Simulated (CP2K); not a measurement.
# Near-edge X-ray absorption of 2-mercaptothiophene by TDDFT

Where do the core excitations of 2-mercaptothiophene lie (S L₂,₃ edge), and which settings decide that?

Main program and level: CP2K 2026.2; linear-response TDDFT with core-valence separation, all-electron GAPW.

**1. The starting structure**

Bond lengths: S1–C2 1.751 Å, C2–C3 1.377 Å, C3–C4 1.427 Å, C4–C5 1.378 Å, C2–S6 1.708 Å, C5–S6 1.712 Å, S1–H7 1.341 Å, C3–H8 1.083 Å, C4–H9 1.083 Å, C5–H10 1.082 Å. Angles: S1–C2–C3 125.9°, S1–C2–S6 122.1°, C3–C2–S6 112.0°, C2–S1–H7 97.2°, C2–C3–C4 112.1°, C2–C3–H8 123.6°, C4–C3–H8 124.3°, C3–C4–C5 111.9°, C3–C4–H9 124.6°, C5–C4–H9 123.5°, C4–C5–S6 112.0°, C4–C5–H10 127.8°, S6–C5–H10 120.2°, C2–S6–C5 92.0°.

**2. Geometry**

The start structure is a rough guess, built from the bonding pattern.

Input file run.inp:

```
&GLOBAL
  PROJECT mol
  RUN_TYPE GEO_OPT
  PRINT_LEVEL LOW
  PREFERRED_DIAG_LIBRARY SCALAPACK
&END GLOBAL
&MOTION
  &GEO_OPT
    OPTIMIZER BFGS
    MAX_ITER 60
    MAX_FORCE 6.0E-4
    MAX_DR 6.0E-3
    RMS_DR 3.0E-3
  &END GEO_OPT
&END MOTION
&FORCE_EVAL
  &DFT
    BASIS_SET_FILE_NAME BASIS_MOLOPT_UZH
    POTENTIAL_FILE_NAME POTENTIAL_UZH
    CHARGE 0
    &MGRID
      CUTOFF 320
      REL_CUTOFF 40
    &END MGRID
    &SCF
      EPS_SCF 1.0E-6
      MAX_SCF 60
    &END SCF
    &XC
      &XC_FUNCTIONAL PBE
      &END XC_FUNCTIONAL
    &END XC
  &END DFT
  &SUBSYS
    &CELL
      ABC 13 13 13
      PERIODIC XYZ
    &END CELL
    &TOPOLOGY
      &CENTER_COORDINATES
      &END CENTER_COORDINATES
    &END TOPOLOGY
    &COORD
      S     2.688000   -0.076300   -0.126000
      C     0.942600    0.039500   -0.037700
      C     0.058300   -1.014600   -0.102100
      C    -1.298300   -0.584800   -0.000100
      C    -1.395800    0.782300    0.138300
      S     0.140700    1.536200    0.144400
      H     2.950600    1.233400   -0.009200
      H     0.364200   -2.047600   -0.216800
      H    -2.156500   -1.245100   -0.027000
      H    -2.293800    1.377000    0.236200
    &END COORD
    &KIND S
      BASIS_SET TZV2P-MOLOPT-PBE-GTH-q6
      POTENTIAL GTH-PBE-q6
    &END KIND
    &KIND C
      BASIS_SET TZV2P-MOLOPT-PBE-GTH-q4
      POTENTIAL GTH-PBE-q4
    &END KIND
    &KIND H
      BASIS_SET TZV2P-MOLOPT-PBE-GTH-q1
      POTENTIAL GTH-PBE-q1
    &END KIND
  &END SUBSYS
&END FORCE_EVAL
```

Started as:

```bash
OMP_NUM_THREADS=2 cp2k.psmp -i run.inp -o run.out
```

Numbers of over 12 decimals in the logs are rounded to 6 here.

What it wrote:

```text
 [... set-up and first SCF ...]
    17 DIIS/Diag.  0.32E-06    1.6     0.00000046       -45.5143962510 -1.51E-12
  *** SCF run converged in    17 steps ***
  Electronic density on regular grids:        -32.0000000000        0.0000000000
  Core density on regular grids:               31.9999999971       -0.0000000029
  Total charge density on r-space grids:       -0.0000000029
  Total charge density g-space grids:          -0.0000000029
  Overlap energy of the core charge distribution:               2.10929e-06
[...]
Total charge density on r-space grids:       -0.0000000028
  Total charge density g-space grids:          -0.0000000028
  Overlap energy of the core charge distribution:               1.94893e-06
  Self energy of the core charge distribution:               -107.297950
  Core Hamiltonian energy:                                     29.324903
  Hartree energy:                                              45.295694
  Exchange-correlation energy:                                -12.837697
  Total energy:                                               -45.515047
 ENERGY| Total FORCE_EVAL ( QS ) energy [hartree]            -45.515047
```

Wall time 2.6 min (2 threads of Arm Neoverse V2, shared host); peak memory 1.2 GiB; 3.9 min of CPU time.

The optimisation converged. Bond lengths (Å): S1–C2 1.759, C2–C3 1.381, C2–S6 1.731, C3–C4 1.424, C4–C5 1.374, C5–S6 1.724, S–H 1.350, C–H 1.085 to 1.088.

**3. S L₂,₃ edge, PBEh(45%), aug-cc-pVDZ**

One atom of each bonding pattern is excited: S1 (bonded to C and H) and S6 (bonded to 2 C).

Input file run.inp:

```
&GLOBAL
  PROJECT mol
  RUN_TYPE ENERGY
  PRINT_LEVEL LOW
  PREFERRED_DIAG_LIBRARY SCALAPACK
&END GLOBAL
&FORCE_EVAL
  &DFT
    BASIS_SET_FILE_NAME EMSL_BASIS_SETS
    POTENTIAL_FILE_NAME POTENTIAL
    AUTO_BASIS RI_XAS MEDIUM
    CHARGE 0
    &MGRID
      CUTOFF 300
      REL_CUTOFF 50
      NGRIDS 5
    &END MGRID
    &QS
      METHOD GAPW
    &END QS
    &POISSON
      PERIODIC NONE
      PSOLVER WAVELET
    &END POISSON
    &SCF
      SCF_GUESS ATOMIC
      EPS_SCF 1.0E-07
      MAX_SCF 60
    &END SCF
    &RELATIVISTIC
      METHOD ZORA
      ZORA_TYPE MP
      TRANSFORMATION ATOM
    &END RELATIVISTIC
    &XC
      &XC_FUNCTIONAL
        &HYB_GGA_XC_PBEH
          _BETA 0.45
        &END HYB_GGA_XC_PBEH
      &END XC_FUNCTIONAL
      &HF
        FRACTION 0.45
        &MEMORY
          MAX_MEMORY 4800
        &END MEMORY
      &END HF
    &END XC
    &XAS_TDP
      &DONOR_STATES
        DEFINE_EXCITED BY_INDEX
        ATOM_LIST 1 6
        STATE_TYPES 2p 2p
        N_SEARCH 14
        LOCALIZE
      &END DONOR_STATES
      TAMM_DANCOFF T
      N_EXCITED 16
      EXCITATIONS RCS_SINGLET
      EXCITATIONS RCS_TRIPLET
      SOC
      GRID S 150 200
      &KERNEL
        RI_REGION 3
        &XC_FUNCTIONAL
          &HYB_GGA_XC_PBEH
            _BETA 0.45
          &END HYB_GGA_XC_PBEH
        &END XC_FUNCTIONAL
        &EXACT_EXCHANGE
          FRACTION 0.45
        &END EXACT_EXCHANGE
      &END KERNEL
    &END XAS_TDP
    &LOCALIZE
    &END LOCALIZE
  &END DFT
  &SUBSYS
    &CELL
      ABC 14 14 14
      PERIODIC NONE
    &END CELL
    &TOPOLOGY
      &CENTER_COORDINATES
      &END CENTER_COORDINATES
    &END TOPOLOGY
    &COORD
      S     2.705671   -0.095886   -0.129482
      C     0.954988    0.042393   -0.037434
      C     0.059721   -1.007913   -0.099618
      C    -1.294388   -0.577507    0.001554
      C    -1.418034    0.784423    0.138109
      S     0.126711    1.550945    0.144890
      H     2.968855    1.223243   -0.012043
      H     0.362881   -2.046238   -0.214559
      H    -2.146511   -1.253295   -0.027315
      H    -2.319894    1.379834    0.235899
    &END COORD
    &KIND S
      BASIS_SET aug-cc-pVDZ
      POTENTIAL ALL
    &END KIND
    &KIND C
      BASIS_SET aug-cc-pVDZ
      POTENTIAL ALL
    &END KIND
    &KIND H
      BASIS_SET aug-cc-pVDZ
      POTENTIAL ALL
    &END KIND
  &END SUBSYS
&END FORCE_EVAL
```

What it wrote:

```text
[banner, memory and clock lines left out]
 [... set-up lines ...]
 [... banner ...]
 TOTAL NUMBERS AND MAXIMUM NUMBERS
  Total number of            - Atomic kinds:                                   3
                             - Atoms:                                         10
                             - Shell sets:                                    68
                             - Shells:                                        78
                             - Primitive Cartesian functions:                144
                             - Cartesian basis functions:                    194
                             - Spherical basis functions:                    182
  Maximum angular momentum of the orbital basis functions:                     2
 SCF PARAMETERS         Density guess:                                    ATOMIC
                        max_scf:                                              60
                        max_scf_history:                                       0
                        max_diis:                                              4
                        eps_scf:                                        1.00E-07
                        eps_scf_history:                                0.00E+00
                        eps_diis:                                       1.00E-01
                        eps_eigval:                                     1.00E-05
                        level_shift [a.u.]:                             0.000000
                        Mixing method:                           DIRECT_P_MIXING
                        No outer SCF
 Extrapolation method: initial_guess
 Number of electrons:                                                         60
 Number of occupied orbitals:                                                 30
 Number of molecular orbitals:                                                30
 Number of orbital functions:                                                182
 Number of independent orbital functions:                                    182
 SCF WAVEFUNCTION OPTIMIZATION
  Step     Update method      Time    Convergence         Total energy    Change
     1 P_Mix/Diag. 0.40E+00   15.2     1.44975892      -955.7622316401 -9.56E+02
     2 P_Mix/Diag. 0.40E+00    3.2     0.92731636      -954.8518340923  9.10E-01
     3 P_Mix/Diag. 0.40E+00    3.3     0.58872461      -954.4294898924  4.22E-01
     4 P_Mix/Diag. 0.40E+00    3.2     0.36769392      -954.2216723601  2.08E-01
     5 P_Mix/Diag. 0.40E+00    3.7     0.22731622      -954.1138820895  1.08E-01
     6 P_Mix/Diag. 0.40E+00    3.5     0.13929151      -954.0554893106  5.84E-02
     7 P_Mix/Diag. 0.40E+00    4.7     0.08464322      -954.0227990377  3.27E-02
     8 DIIS/Diag.  0.18E-02    4.7     0.04961130      -954.0040661103  1.87E-02
     9 DIIS/Diag.  0.14E-03    3.7     0.00021414      -953.9773237637  2.67E-02
    10 DIIS/Diag.  0.15E-03    4.8     0.00081387      -953.9773237476  1.61E-08
    11 DIIS/Diag.  0.46E-04    4.7     0.00013446      -953.9773239112 -1.64E-07
    12 DIIS/Diag.  0.34E-04    4.4     0.00006152      -953.9773239229 -1.17E-08
    13 DIIS/Diag.  0.12E-04    4.4     0.00001017      -953.9773239250 -2.14E-09
    14 DIIS/Diag.  0.43E-05    4.2     0.00000364      -953.9773239254 -3.22E-10
    15 DIIS/Diag.  0.11E-05    4.3     0.00000187      -953.9773239254 -2.73E-11
    16 DIIS/Diag.  0.65E-06    3.6     0.00000069      -953.9773239254 -2.16E-12
    17 DIIS/Diag.  0.32E-06    3.3     0.00000041      -953.9773239254  3.41E-13
    18 DIIS/Diag.  0.15E-06    4.1     0.00000024      -953.9773239254 -1.14E-13
    19 DIIS/Diag.  0.67E-07    4.2     0.00000009      -953.9773239254  9.09E-13
  *** SCF run converged in    19 steps ***
  Electronic density on regular grids:        -38.6887592296       21.3112407704
  Core density on regular grids:               60.0000000000       -0.0000000000
  Hard and soft densities (Lebedev):         -215.7621085113     -194.4508688187
  Total Rho_soft + Rho1_hard - Rho1_soft      -59.9999989222
  Total charge density (r-space):               0.0000010778
  Total Rho_soft + Rho0_soft (g-space):         0.0000013718
  Overlap energy of the core charge distribution:               7.5414e-06
  Self energy of the core charge distribution:               -465.979867
  Core Hamiltonian energy:                                   -487.385570
  Hartree energy:                                             141.141377
  Exchange-correlation energy:                                -11.109296
  Hartree-Fock Exchange energy:                               -32.481346
  GAPW| Exc from hard and soft atomic rho1:                   -30.579942
  GAPW| local Eh = 1 center integrals:                        -67.582687
  Total energy:                                              -953.977324
  !===========================================================================!
  !                              XAS TDP                                      !
  !    Starting TDDFPT driven X-rays absorption spectroscopy calculations     !
  !===========================================================================!
  # Create and initialize the XAS_TDP environment
 LOCALIZE| The spread relative to a set of orbitals is computed
 LOCALIZE| Orbitals to be localized: Those with index between          1 and       14
 LOCALIZE| Spread defined by the Berry phase operator
 LOCALIZE| Optimal unitary transformation generated by Jacobi algorithm
  XAS_TDP| Reference calculation: Restricted Closed-Shell Kohn-Sham
  XAS_TDP| Tamm-Dancoff Approximation (TDA): On
  XAS_TDP| Transition Dipole Representation: VELOCITY
  XAS_TDP| EPS_PGF_XAS: 1.0E-05 (= EPS_PGF_ORB)
  XAS_TDP| EPS_FILTER: 1.0E-10
  XAS_TDP| Radial Grid(s) Info: Kind,  na,  nr
                                   S, 150, 200
  XAS_TDP| RI Region's Radius:  3.00 Ang
  XAS_TDP| XC Kernel Functional(s) used for the kernel:
 [... set-up lines ...]
  XAS_TDP| Exact Exchange Kernel: Yes
  EXACT_EXCHANGE| Scale: 0.450
  EXACT_EXCHANGE| Potential : Coulomb
  EXACT_EXCHANGE| EPS_SCREENING: 1.0E-08
  XAS_TDP| Overlap matrix occupation:  1.00
  # Localizing core orbitals for better identification
    Spread Functional     sum_in -w_i ln(|z_in|^2)    sum_in w_i(1-|z_in|^2)
                          sum_in w_i(1-|z_in|^2)/n
    Initial Spread (Berry) :                 2.5419339786        2.5357856780
                                             0.1811275484
    Localization by iterative Jacobi rotation
    Localization  for spin   1 converged in   7457 iterations
    Spread Functional     sum_in -w_i ln(|z_in|^2)    sum_in w_i(1-|z_in|^2)
                          sum_in w_i(1-|z_in|^2)/n
    Total Spread (Berry) :                   2.0088657840        2.0055127287
                                             0.1432509092
  # Diagonalize localized MOs wrt the KS matrix in the subspace of each excited
    atom for better donor state identification.
  # Assign the relevant subset of the   14  lowest energy MOs to excited atoms
                    Associated    Associated        Distance to   MO spread (Ang^2)
  Spin  MO index    atom index     atom kind    MO center (Ang)   -w_i ln(|z_ij|^2)
     1         1             6             S          3.935E-06           3.563E-03
     1         2             1             S          3.640E-06           3.555E-03
     1         7             6             S          2.001E-03           7.639E-02
     1         8             1             S          2.390E-03           7.633E-02
     1         9             6             S          2.324E-04           6.826E-02
     1        10             6             S          1.875E-03           6.820E-02
     1        11             6             S          3.953E-05           6.808E-02
     1        12             1             S          3.074E-04           6.827E-02
     1        13             1             S          2.166E-03           6.819E-02
     1        14             1             S          4.380E-05           6.805E-02
  # Integrating the xc kernel on the atomic grids ...
      Excited atom, natoms in RI_REGION:
                 1                    4
                 6                    7
  # Computing the RI 3-center Coulomb integrals ...
  # Computing the RI 3-center Exchange integrals for batch    1(/   1) of 2 atoms of kind: S
  # Start of calculations for donor state of type 2p for atom   1 of kind S
    The following localized MO(s) have been associated with the donor state(s)
    based on the overlap with the components of a minimal STO basis:
                                             Spin   MO index     overlap(sum)
                                                1         12          1.47143
                                                1         13          1.38548
                                                1         14          1.13249
    The next best overlap for spin 1 is 0.00736 for MO with index    8
    Mulliken population analysis retricted to the associated MO(s) yields:
                                                  Spin  MO index     charge
                                                     1        12      1.001
                                                     1        13      1.001
                                                     1        14      1.000
    Calculations done:
    First singlet XAS excitation energy (eV):                163.924696
    First triplet XAS excitation energy (eV):                163.750512
    First SOC XAS excitation energy (eV):                    163.386726
  # Start of calculations for donor state of type 2p for atom   6 of kind S
    The following localized MO(s) have been associated with the donor state(s)
    based on the overlap with the components of a minimal STO basis:
                                             Spin   MO index     overlap(sum)
                                                1          9          1.38412
                                                1         10          1.37954
                                                1         11          1.12933
    The next best overlap for spin 1 is 0.01050 for MO with index    7
    Mulliken population analysis retricted to the associated MO(s) yields:
                                                  Spin  MO index     charge
                                                     1         9      1.003
                                                     1        10      1.002
                                                     1        11      1.000
    Calculations done:
    First singlet XAS excitation energy (eV):                164.628541
    First triplet XAS excitation energy (eV):                164.371347
    First SOC XAS excitation energy (eV):                    164.036754
  !===========================================================================!
  !     End of TDDFPT driven X-rays absorption spectroscopy calculations      !
  !===========================================================================!
 ENERGY| Total FORCE_EVAL ( QS ) energy [hartree]           -953.977324
```

Run time: 2 min. Hardware: 2 threads; peak memory 2.1 GiB.

182 basis functions. The leading line of an atom is its first one with 35 % of the strongest within 2.5 eV of its lowest line over the strength cut. The first lines with a strength over 0.0003, states within 0.01 eV together:

```tsv
atom	energy (eV)	states	strength, one atom
S1 (bonded to C and H)	163.56	1	0.0017
	163.82	1	0.0014
	164.63	1	0.0010
	164.74	1	0.0008
	164.78	1	0.0017
	164.88	1	0.0029
	164.92	1	0.0054
S6 (bonded to 2 C)	164.20	2	0.0020
	164.37	1	0.0006
	164.60	2	0.0004
	164.77	1	0.0011
	165.30	1	0.0015
	165.51	1	0.0015
	165.85	1	0.0027
```

Broadened with Gaussians of full width 0.5 eV, alike atoms added (oscillator strength per eV; rows of zeros left out):

```tsv
E (eV)	sum	S1	S6
163.25	0.001	0.001	0.000
163.50	0.004	0.004	0.000
163.75	0.005	0.005	0.000
164.00	0.005	0.002	0.003
164.25	0.007	0.001	0.005
164.50	0.012	0.007	0.004
164.75	0.024	0.021	0.003
165.00	0.024	0.021	0.003
165.25	0.012	0.008	0.004
165.50	0.010	0.003	0.006
165.75	0.015	0.006	0.008
166.00	0.027	0.014	0.014
166.25	0.030	0.010	0.020
166.50	0.016	0.004	0.012
166.75	0.007	0.002	0.005
167.00	0.008	0.002	0.005
167.25	0.021	0.005	0.017
167.50	0.027	0.007	0.020
167.75	0.017	0.007	0.010
168.00	0.012	0.007	0.006
168.25	0.010	0.005	0.005
168.50	0.011	0.006	0.005
168.75	0.014	0.008	0.007
169.00	0.014	0.007	0.006
169.25	0.010	0.005	0.005
169.50	0.006	0.003	0.003
169.75	0.004	0.003	0.001
170.00	0.005	0.003	0.002
```

(Continued in part 2 of 3.)

[Banner, clock and machine lines of the logs are left out without a mark of their own.]

[Logs are printed without paths, hosts, clocks, repeated set-up lines and the standing remarks that a program may print on its own settings, such as how far it seeks lower states.]

[Hosts, paths, dates, database ids (printed as entryN), source tags and the programs' standing remarks are cut or masked in the printed files.]
